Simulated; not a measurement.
Records of electronic-structure calculations.

## A hypothetical structure for Na2CuNiO4

Symmetry: R-3m, No. 166, trigonal system. The conventional cell has a = 3.012 Å, b = 3.012 Å, c = 31.571 Å, α = 90.00°, β = 90.00°, γ = 120.00°. Cu has 6 O at 2.04 Å nearest. Nearest to Ni lie 6 O at 1.99 Å. Nearest to Na lie 6 O at 2.33 to 2.40 Å. Nearest to O lie 3 Ni at 1.99 Å and 3 Na at 2.40 Å. O has 3 Cu at 2.04 Å and 3 Na at 2.33 Å nearest. Farther neighbours and most contacts between anions are not listed.

- method: DFT, PBE, plane-wave PAW, files of the set soft_1, scalar-relativistic, ferromagnetic start, cell and ions relaxed at zero pressure; PAW set soft_1
- program: unnamed code
- settings: cutoff 420 eV, 10×10×10 k-mesh, Fermi-Dirac occupations, smearing width 0.05 eV, collinear spin, PAW set soft 1, starting moments 0.6 1 0 0 0 0 0 0 μB
- cost: 1 run, 3.1 min in all on 4 threads of Arm Neoverse V2, shared host (the runs of this entry)
- notes: The run is spin-polarised, with a total moment of -1.00 μB a cell (absolute 2.96). The program’s warnings: seeded moment not kept.
- space group, relaxed: R-3m
- conventional cell: a = 3.012, b = 3.012, c = 31.571 Å; α = 90.0°, β = 90.0°, γ = 120.0°
- volume per atom: 10.34 Å³ (guess 10.83)
- total moment: 1.00 μB in the cell of 8 atoms

Na2CuNiO4 relaxes to R-3m with a = 3.012, b = 3.012 and c = 31.571 Å. The guessed volume was 5 % too large.

[Hosts, paths, dates, database ids (printed as entryN), source tags and the programs' standing remarks are cut or masked in the printed files.]
